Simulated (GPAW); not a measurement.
# wurtzite (GaN)₁₋ₓ(InN)ₓ at x = 0.875: the N K absorption edge, part 2 of 3

What does the N K edge look like in wurtzite (GaN)₁₋ₓ(InN)ₓ at x = 0.875?

GPAW 26.7.0; X-ray absorption from dipole matrix elements to empty bands, plane-wave PAW LDA.

So far. Step 3 (Ground state of the crystal): The mesh shows no gap, so the system is treated as a metal and the core electron is put at the Fermi level (neutral cell).

## Step 5: Spectrum with XCH, N atom 2

The holes are 5.6 Å apart. In GPAW the data set carries the hole's charge, so charge=0 means a charged cell and charge=-1 a neutral one. The excited electron is kept in the cell, where it fills the lowest empty states and screens the hole. After the field has converged, empty bands are computed with the density fixed and the dipole matrix elements are summed.

The absorber has 1 Ga at 1.99 Å and 3 In at 2.16 Å (distorted tetrahedral).

xas.py reads:

```python
import numpy as np
from ase import Atoms
from ase.parallel import parprint, paropen
from gpaw import GPAW, PW, FermiDirac, Mixer, MixerDif, setup_paths
from gpaw.test import gen
setup_paths.insert(0, '.')
gen('N', name='fch1s', xcname='LDA', corehole=(1, 0, 1), write_xml=True)
from gpaw.mpi import world
world.barrier()

atoms = Atoms('GaNInNInNInNInNInNInNInN',
    cell=[[7.001, 0, 0],
     [0, 6.063044, 0],
     [0, 0, 5.63825]],
    scaled_positions=[[0.9995882, 0.9997887, 0.9999264],
     [0.9994075, 0.3100056, 0.1168649],
     [0.9997797, 0.3260129, 0.5005418],
     [0.9997752, 0.0001551, 0.6482431],
     [0.2435739, 0.5005934, 0.0006936],
     [0.2336897, 0.842968, 0.1156552],
     [0.2445409, 0.8365283, 0.500843],
     [0.2475584, 0.5011315, 0.618812],
     [0.4996225, 0.0003366, 0.0013956],
     [0.4994057, 0.3389714, 0.1188544],
     [0.4997204, 0.3349929, 0.5011133],
     [0.4998251, 0.9982921, 0.6184701],
     [0.7552481, 0.5004423, 0.0006063],
     [0.7654592, 0.8428388, 0.1154801],
     [0.7550737, 0.8364828, 0.5007195],
     [0.7519454, 0.5010601, 0.6187171]],
    pbc=True)
atoms.calc = calc = GPAW(legacy_gpaw=True, mode=PW(500, force_complex_dtype=True), xc='LDA', setups={1: 'fch1s'},
    kpts={'size': (3, 3, 3), 'gamma': True}, occupations=FermiDirac(0.1),
    charge=-1, mixer=Mixer(0.1, 5, 50), maxiter=150,
    convergence={'density': 0.0001, 'eigenstates': 1e-6}, txt='scf.txt')
energy = atoms.get_potential_energy() + calc.get_reference_energy()
ef = calc.get_fermi_level()
out = dict(energy=energy, fermi=ef, forces=atoms.get_forces().tolist())
parprint(f'all-electron energy {energy:.4f} eV, Fermi level {ef:.4f} eV')
ev = np.array([[calc.get_eigenvalues(k, s) for k in range(len(calc.get_ibz_k_points()))] for s in range(calc.get_number_of_spins())])
out['homo'], out['lumo'], out['counts'] = ev[ev < ef].max(), ev[ev > ef].min(), sorted(set((ev < ef).sum((0, 2)).tolist()))
out['filled'] = (ev[:, 0] < ef).sum(1).tolist()

from ase.units import Ha
from gpaw.xas import dipole_matrix_elements
nb = int(calc.get_number_of_electrons() / 2) + 124
top, nb = nb, nb + 8 + nb // 12
nscf = calc.fixed_density(kpts={'size': (4, 4, 4), 'gamma': True}, nbands=nb,
    convergence={'bands': top, 'eigenstates': 5e-3}, maxiter=60, txt='nscf.txt')
cell = atoms.cell.array
ops = [cell.T @ U.T @ np.linalg.inv(cell.T) for U in nscf.wfs.kd.symmetry.op_scc]
E = np.arange(-6, 30, 0.1)
fwhm = np.interp(E, [4, 25], [0.9, 3.5])
Y, X, zero, highest = 0, 0, 1e9, 1e9
for spin in range(nscf.get_number_of_spins()):
    wfs = nscf.wfs
    mine = wfs.bd.get_slice()  # this rank's bands
    A = dipole_matrix_elements(wfs.setups[1])
    eps = np.zeros((wfs.kd.nibzkpts, nb))
    d = np.zeros((3, A.shape[1], wfs.kd.nibzkpts, nb), complex)
    for kpt in wfs.kpt_u:
        if kpt.s == spin and 1 in kpt.P_ani:
            eps[kpt.k, mine] = kpt.eps_n * Ha
            d[:, :, kpt.k, mine] = (kpt.weight * wfs.nspins / 2) ** 0.5 * np.inner(A, kpt.P_ani[1])
    world.sum(eps)
    world.sum(d)
    T = np.einsum('amkn,bmkn->abkn', d, d.conj()).real
    T = sum(np.einsum('ai,ijkn,bj->abkn', R, T, R) for R in ops) / len(ops)
    empty = eps > ef
    zero, highest = min(zero, eps[empty].min()), min(highest, eps[:, top - 1].min())
    lines = [(eps, T, empty)] if spin == 0 else lines + [(eps, T, empty)]
for eps, T, empty in lines:
    f = np.einsum('aakn->akn', T).reshape(3, -1)
    x = eps.ravel() - zero
    w = np.interp(x, E, fwhm) / 2.35482
    g = np.exp(-0.5 * ((E[:, None] - x) / w) ** 2) / (w * (2 * np.pi) ** 0.5)
    Y = Y + (f * empty.ravel()) @ g.T
    X = X + (f * ~empty.ravel()) @ g.T
out.update(E=E.round(2).tolist(), xas=Y.tolist(), xes=X.tolist(), zero=zero, valid=highest - zero, nk=len(eps), nb=nb)
for i in range(0, len(E), 10):
    parprint(f'{E[i]:7.2f}', *(f'{v:10.3e}' for v in Y[:, i]))
import json
with paropen('out.json', 'w') as f:
    json.dump(out, f)
```

Launch:

```sh
$ OMP_NUM_THREADS=1 mpirun -n 4 gpaw python xas.py
```

Numbers of over 12 decimals in the logs are rounded to 6 here.

Log:

```text
Input parameters:
  charge: -1
  convergence: {density: 0.0001,
                eigenstates: 1e-06}
  kpts: {gamma: True,
         size: (3, 3, 3)}
  maxiter: 150
  mixer: {backend: pulay,
          beta: 0.1,
          method: separate,
          nmaxold: 5,
          weight: 50}
  mode: {ecut: 500.0,
         force_complex_dtype: True,
         name: pw}
  occupations: {fixmagmom: False,
                name: fermi-dirac,
                width: 0.1}
  setups: {1: fch1s}

Initialize ...

[... PAW data sets ...]

Reference energy: -1182998.344355  # eV

Spin-paired calculation

[... convergence settings ...]
Symmetries present (total): 1
  [... symmetry matrices ...]

27 k-points: 3 x 3 x 3 Monkhorst-Pack grid
14 k-points in the irreducible part of the Brillouin zone
       k-points in crystal coordinates                weights
   0:     0.00000000    0.00000000    0.00000000          1/27
   1:     0.00000000    0.00000000    0.33333333          2/27
   2:     0.00000000    0.33333333   -0.33333333          2/27
   3:     0.00000000    0.33333333    0.00000000          2/27
   4:     0.00000000    0.33333333    0.33333333          2/27
   5:     0.33333333   -0.33333333   -0.33333333          2/27
   6:     0.33333333   -0.33333333    0.00000000          2/27
   7:     0.33333333   -0.33333333    0.33333333          2/27
   8:     0.33333333    0.00000000   -0.33333333          2/27
   9:     0.33333333    0.00000000    0.00000000          2/27
          ...
  13:     0.33333333    0.33333333    0.33333333          2/27

Wave functions: Plane wave expansion
  Cutoff energy: 500.000 eV
  Number of coefficients (min, max): 6050, 6093
  Pulay-stress correction: 0.000000 eV/Ang^3 (de/decut=0.000000)
  Using FFTW library
  Wavefunction extrapolation:
    Improved wavefunction reuse through dual PAW basis

Occupation numbers: Fermi-Dirac:
  width: 0.1000  # eV

Eigensolver
   Davidson(niter=2)

Densities:
  Coarse grid: 40*32*30 grid
  Fine grid: 80*64*60 grid
  Total Charge: 0.000000

Density mixing:
  Method: separate
  Backend: pulay
  Linear mixing parameter: 0.1
  old densities: 5
  Width of damping distribution: 1.1
  Damping of long wavelength oscillations: 50

[... Hamiltonian set-up ...]
Number of atoms: 16
Number of atomic orbitals: 99
Number of bands in calculation: 85
Number of valence electrons: 135
Bands to converge: occupied

... initialized

Initializing position-dependent things.

Density initialized from atomic densities
Creating initial wave functions:
  85 bands from LCAO basis set

     .----------------Ga
    /|                |
   / |                |
  /  |       N        |
 *   |   In      In   |
 |   | N        N     |
 |   |     In     NIn |
 |   .--N--------N----.
 |  /                /
 | /   In  N    In N/
 |/                /
 *-------In-------*

Atomic positions and initial magnetic moments

Positions:
   0 Ga     6.998117    6.061763    5.637835    ( 0.0000,  0.0000,  0.0000)
   1 N      6.996852    1.879578    0.658914    ( 0.0000,  0.0000,  0.0000)
   2 In     6.999458    1.976631    2.822180    ( 0.0000,  0.0000,  0.0000)
   3 N      6.999426    0.000940    3.654957    ( 0.0000,  0.0000,  0.0000)
   4 In     1.705261    3.035120    0.003911    ( 0.0000,  0.0000,  0.0000)
   5 N      1.636062    5.110952    0.652093    ( 0.0000,  0.0000,  0.0000)
   6 In     1.712031    5.071908    2.823878    ( 0.0000,  0.0000,  0.0000)
[...]
13 N      5.358980    5.110169    0.651106    ( 0.0000,  0.0000,  0.0000)
  14 In     5.286271    5.071632    2.823182    ( 0.0000,  0.0000,  0.0000)
  15 N      5.264370    3.037949    3.488482    ( 0.0000,  0.0000,  0.0000)

Unit cell:
           periodic     x           y           z      points  spacing
  1. axis:    yes    7.001000    0.000000    0.000000    40     0.1750
  2. axis:    yes    0.000000    6.063044    0.000000    32     0.1895
  3. axis:    yes    0.000000    0.000000    5.638250    30     0.1879

  Lengths:   7.001000   6.063044   5.638250
  Angles:   90.000000  90.000000  90.000000

Effective grid spacing dv^(1/3) = 0.1840

iter:   1  -134.677593
iter:   2  -124.157593   -1.00  -0.91
iter:   3  -113.533182   -0.48  -1.01
iter:   4  -113.429920   -2.03  -1.38
iter:   5  -113.455241   -1.83  -1.41
iter:   6  -112.929074   -1.55  -1.82
iter:   7  -112.817414   -2.66  -2.07
iter:   8  -112.810901   -3.40  -2.51
iter:   9  -112.805826c  -4.02  -2.57
iter:  10  -112.805650c  -4.04  -2.94
iter:  11  -112.804917c  -4.78  -3.11
iter:  12  -112.804902c  -5.91  -3.45
iter:  13  -112.804876c  -5.65  -3.53
iter:  14  -112.804860c  -6.60c -3.93
iter:  15  -112.804858c  -6.95c -4.14c

Converged after 15 iterations.

Dipole moment: (0.628148, 6.490894, -6.665352) |e|*Ang

Energy contributions relative to reference atoms: (reference = -1182998.344355)

Kinetic:       +187.947450
Potential:     -169.350724
External:        +0.000000
XC:            -131.032733
Entropy (-ST):   -0.058108
Local:           -0.339798
SIC:             +0.000000
--------------------------
Free energy:   -112.833913
Extrapolated:  -112.804858

Showing only first 2 kpts
 Kpt  Band  Eigenvalues  Occupancy
  0    65      6.01529    2.00000
  0    66      6.13771    2.00000
  0    67      6.16998    2.00000
  0    68      8.81129    0.00873

  1    65      5.97845    2.00000
  1    66      5.99750    2.00000
  1    67      7.70434    1.99292
[...]
Fermi level: 8.26835

No gap
No difference between direct/indirect transitions

Forces in eV/Ang:
  0 Ga   -0.00034   -1.16177   -0.28891
  1 N     0.00395   -0.41923   -0.05840
  2 In   -0.00199    0.11137    0.86781
  3 N    -0.00122    0.33861    0.12013
  4 In    0.78813    0.57884   -0.30926
  5 N    -0.35419    0.22880    0.01285
  6 In    0.18136    0.05139    0.04598
[...]
13 N     0.35810    0.23114    0.01793
 14 In   -0.18511    0.05050    0.04801
 15 N     0.24623   -0.17454   -0.02398
Scalar-relativistic atomic LDA calculation for N (Nitrogen, Z=7)
Core hole in 1s state (1s occupation: 1.0)
300 radial gridpoints.
|------------------------------------------------|
|------------------------------------------------|
[... the atom generator's iteration count ...]

Energy contributions:
-------------------------
Kinetic:      +38.530757
XC:            -4.452581
Potential:    -72.816894
-------------------------
Total:        -38.738717

state      eigenvalue         ekin         rmax
-----------------------------------------------
1s^1.0 :   -16.643762    23.347388        0.145
2s^2.0 :    -1.332146     3.154276        0.915
2p^3.0 :    -0.925852     2.958273        0.782
-----------------------------------------------
(units: Bohr and Hartree)

Generating PAW setup
Kinetic energy of the core from tauc = 23.362075
Cutoffs:
rc(s)=1.140
rc(p)=1.000
rc(d)=1.090
rc(vbar)=1.120
rc(comp)=1.090
rc(nct)=1.140

Kinetic energy of the core states: 23.347388
Charge: 1.0
Core electrons: 1.0
Valence electrons: 5.0
Pseudo-core charge: 0.003881
Shape function alpha=8.417
Pseudo-electron charge 4.904142
state    eigenvalue         norm
--------------------------------
2s(2) :    -1.332146     1.098259
*s    :    -0.332146
2p(3) :    -0.925852     0.901248
*p    :     0.074148
*d    :     0.000000
--------------------------------

Diagonalizing with gridspacing h=0.050

state   all-electron     PAW
-------------------------------
2s:      -1.332146    -1.333594
2p:      -0.925852    -0.929974
*d:                   -0.063788
*f:                   -0.013854
-------------------------------
all-electron energy -1183111.1492 eV, Fermi level 8.2683 eV
[...]
27.00  7.798e-05  5.287e-05  7.682e-05
  28.00  7.667e-05  4.969e-05  8.162e-05
  29.00  7.589e-05  5.014e-05  8.404e-05
```

Elapsed: 4.9 min, on 4 MPI ranks of Arm Neoverse V1, shared host; peak memory 0.68 GiB.

The N K spectrum, N atom 2, excited-electron core hole (neutral cell) (energy from the lowest empty level; intensity scaled to a mean of 1 over the first 20 eV):

| E (eV) | isotropic | ε ∥ x | ε ∥ y | ε ∥ z |
| --- | --- | --- | --- | --- |
| -2.0 | 0.00 | 0.00 | 0.00 | 0.00 |
| -1.5 | 0.00 | 0.00 | 0.00 | 0.00 |
| -1.0 | 0.00 | 0.00 | 0.00 | 0.00 |
| -0.5 | 0.07 | 0.10 | 0.06 | 0.04 |
| 0.0 | 0.39 | 0.47 | 0.39 | 0.31 |
| 0.5 | 0.96 | 0.94 | 0.91 | 1.04 |
| 1.0 | 1.44 | 1.44 | 1.25 | 1.64 |
| 1.5 | 1.52 | 1.66 | 1.28 | 1.62 |
| 2.0 | 1.77 | 1.89 | 1.30 | 2.13 |
| 2.5 | 2.00 | 1.94 | 1.60 | 2.45 |
| 3.0 | 2.52 | 2.75 | 2.58 | 2.23 |
| 3.5 | 3.23 | 3.30 | 4.15 | 2.25 |
| 4.0 | 2.86 | 2.28 | 4.04 | 2.27 |
| 4.5 | 1.76 | 1.28 | 2.20 | 1.80 |
| 5.0 | 1.00 | 0.76 | 1.04 | 1.21 |
| 5.5 | 1.07 | 0.78 | 0.90 | 1.53 |
| 6.0 | 1.17 | 0.94 | 0.89 | 1.66 |
| 6.5 | 0.95 | 0.95 | 0.78 | 1.13 |
| 7.0 | 0.87 | 0.98 | 0.89 | 0.75 |
| 7.5 | 0.89 | 1.04 | 1.06 | 0.58 |
| 8.0 | 0.89 | 1.05 | 1.14 | 0.48 |
| 8.5 | 0.85 | 0.99 | 1.11 | 0.44 |
| 9.0 | 0.73 | 0.87 | 0.90 | 0.43 |
| 9.5 | 0.59 | 0.70 | 0.60 | 0.46 |
| 10.0 | 0.48 | 0.53 | 0.40 | 0.52 |
| 10.5 | 0.43 | 0.41 | 0.32 | 0.56 |
| 11.0 | 0.38 | 0.32 | 0.27 | 0.54 |
| 11.5 | 0.34 | 0.26 | 0.25 | 0.51 |
| 12.0 | 0.33 | 0.24 | 0.25 | 0.49 |
| 12.5 | 0.35 | 0.26 | 0.30 | 0.49 |
| 13.0 | 0.39 | 0.30 | 0.37 | 0.50 |
| 13.5 | 0.44 | 0.35 | 0.45 | 0.53 |
| 14.0 | 0.50 | 0.39 | 0.52 | 0.59 |
| 14.5 | 0.55 | 0.43 | 0.57 | 0.65 |
| 15.0 | 0.59 | 0.47 | 0.61 | 0.69 |
| 15.5 | 0.63 | 0.53 | 0.66 | 0.70 |
| 16.0 | 0.66 | 0.59 | 0.73 | 0.66 |
| 16.5 | 0.70 | 0.65 | 0.83 | 0.61 |
| 17.0 | 0.75 | 0.73 | 0.96 | 0.55 |
| 17.5 | 0.81 | 0.82 | 1.09 | 0.52 |
| 18.0 | 0.88 | 0.92 | 1.18 | 0.53 |
| 18.5 | 0.94 | 1.00 | 1.23 | 0.58 |
| 19.0 | 0.98 | 1.05 | 1.21 | 0.67 |
| 19.5 | 1.00 | 1.05 | 1.15 | 0.79 |
| 20.0 | 1.01 | 1.02 | 1.08 | 0.92 |
| 20.5 | 1.00 | 0.97 | 1.00 | 1.03 |
| 21.0 | 0.98 | 0.90 | 0.93 | 1.10 |
| 21.5 | 0.93 | 0.84 | 0.87 | 1.10 |
| 22.0 | 0.88 | 0.78 | 0.81 | 1.04 |
| 22.5 | 0.81 | 0.73 | 0.77 | 0.94 |
| 23.0 | 0.75 | 0.70 | 0.73 | 0.83 |
| 23.5 | 0.69 | 0.67 | 0.69 | 0.73 |
| 24.0 | 0.65 | 0.64 | 0.65 | 0.65 |
| 24.5 | 0.61 | 0.63 | 0.61 | 0.60 |
| 25.0 | 0.58 | 0.62 | 0.57 | 0.57 |
| 25.5 | 0.56 | 0.61 | 0.52 | 0.56 |
| 26.0 | 0.55 | 0.61 | 0.47 | 0.56 |
| 26.5 | 0.54 | 0.61 | 0.44 | 0.57 |
| 27.0 | 0.53 | 0.60 | 0.41 | 0.59 |

Main maxima below 24 eV (height): 3.6 eV (3.26), 5.9 eV (1.18) and 20.0 eV (1.01). A K edge sees empty p states on the absorber.

The total-energy difference is 401.36 eV. One term is added: -7.76 eV, since the hole is spin-paired here and a spin-polarised one costs that much less in the free atom (computed apart). The photon energy is then 393.60 eV. The functional leaves an error in such absolute values: in the free atom LDA prices this hole 3.5 eV below PBE (computed apart), and PBE is itself good to a few eV.

## Step 6: Reference energy of the cell

The absorbing element, whose data set is made anew, changes for the next run, so it gets a reference energy of its own.

scf.py reads:

```python
import numpy as np
from ase import Atoms
from ase.parallel import parprint, paropen
from gpaw import GPAW, PW, FermiDirac, Mixer, MixerDif, setup_paths
from gpaw.test import gen
setup_paths.insert(0, '.')
gen('Ga', name='nch1s', xcname='LDA', corehole=(1, 0, 0), write_xml=True)
from gpaw.mpi import world
world.barrier()

atoms = Atoms('GaNInNInNInNInNInNInNInN',
    cell=[[7.001, 0, 0],
     [0, 6.063044, 0],
     [0, 0, 5.63825]],
    scaled_positions=[[0.9995882, 0.9997887, 0.9999264],
     [0.9994075, 0.3100056, 0.1168649],
     [0.9997797, 0.3260129, 0.5005418],
     [0.9997752, 0.0001551, 0.6482431],
     [0.2435739, 0.5005934, 0.0006936],
     [0.2336897, 0.842968, 0.1156552],
     [0.2445409, 0.8365283, 0.500843],
     [0.2475584, 0.5011315, 0.618812],
     [0.4996225, 0.0003366, 0.0013956],
     [0.4994057, 0.3389714, 0.1188544],
     [0.4997204, 0.3349929, 0.5011133],
     [0.4998251, 0.9982921, 0.6184701],
     [0.7552481, 0.5004423, 0.0006063],
     [0.7654592, 0.8428388, 0.1154801],
     [0.7550737, 0.8364828, 0.5007195],
     [0.7519454, 0.5010601, 0.6187171]],
    pbc=True)
atoms.calc = calc = GPAW(legacy_gpaw=True, mode=PW(500, force_complex_dtype=True), xc='LDA', setups={0: 'nch1s'},
    kpts={'size': (3, 3, 3), 'gamma': True}, occupations=FermiDirac(0.1),
    charge=0, mixer=Mixer(0.1, 5, 50), maxiter=150,
    convergence={'density': 0.0001, 'eigenstates': 1e-6}, txt='scf.txt')
energy = atoms.get_potential_energy() + calc.get_reference_energy()
ef = calc.get_fermi_level()
out = dict(energy=energy, fermi=ef, forces=atoms.get_forces().tolist())
parprint(f'all-electron energy {energy:.4f} eV, Fermi level {ef:.4f} eV')
ev = np.array([[calc.get_eigenvalues(k, s) for k in range(len(calc.get_ibz_k_points()))] for s in range(calc.get_number_of_spins())])
out['homo'], out['lumo'], out['counts'] = ev[ev < ef].max(), ev[ev > ef].min(), sorted(set((ev < ef).sum((0, 2)).tolist()))
out['filled'] = (ev[:, 0] < ef).sum(1).tolist()
import json
with paropen('out.json', 'w') as f:
    json.dump(out, f)
```

Launch:

```sh
$ OMP_NUM_THREADS=1 mpirun -n 4 gpaw python scf.py
```

Log:

```text
Input parameters:
  convergence: {density: 0.0001,
                eigenstates: 1e-06}
  kpts: {gamma: True,
         size: (3, 3, 3)}
  maxiter: 150
  mixer: {backend: pulay,
          beta: 0.1,
          method: separate,
          nmaxold: 5,
          weight: 50}
  mode: {ecut: 500.0,
         force_complex_dtype: True,
         name: pw}
  occupations: {fixmagmom: False,
                name: fermi-dirac,
[...]
4s(2) :    -0.336865     1.140380
*s    :     0.663135
4p(1) :    -0.100461     1.012264
*p    :     0.899539
*d    :     0.000000
--------------------------------

Diagonalizing with gridspacing h=0.050

state   all-electron     PAW
-------------------------------
4s:      -0.336865    -0.337024
4p:      -0.100461    -0.100552
*d:                    0.030615
*f:                    0.065359
-------------------------------
all-electron energy -1183512.5037 eV, Fermi level 6.3372 eV
[key lines of the parts left out:]
Converged after 13 iterations.
Dipole moment: (0.587916, 6.672855, -6.716568) |e|*Ang
Free energy:    -97.431815
Fermi level: 6.33718
```

Elapsed: 56 s, on 4 MPI ranks; peak memory 0.33 GiB.

Reference energy: -1183512.504 eV with the cores included.

(Continued in part 3 of 3.)

[Banner, clock and machine lines of the logs are left out without a mark of their own.]

[Logs are printed without paths, hosts, clocks, repeated set-up lines and the standing remarks that a program may print on its own settings, such as how far it seeks lower states.]

[Hosts, paths, dates, database ids (printed as entryN), source tags and the programs' standing remarks are cut or masked in the printed files.]

[Lists of maxima count a maximum above −3 eV only where it reaches 4 % of the highest in the window and stands out from its surroundings by 2 % of it (1.5 % where it reaches 55 %); shoulders and weaker maxima are passed over, and of the rest the first, up to two pre-edge ones and the few strongest are named.]
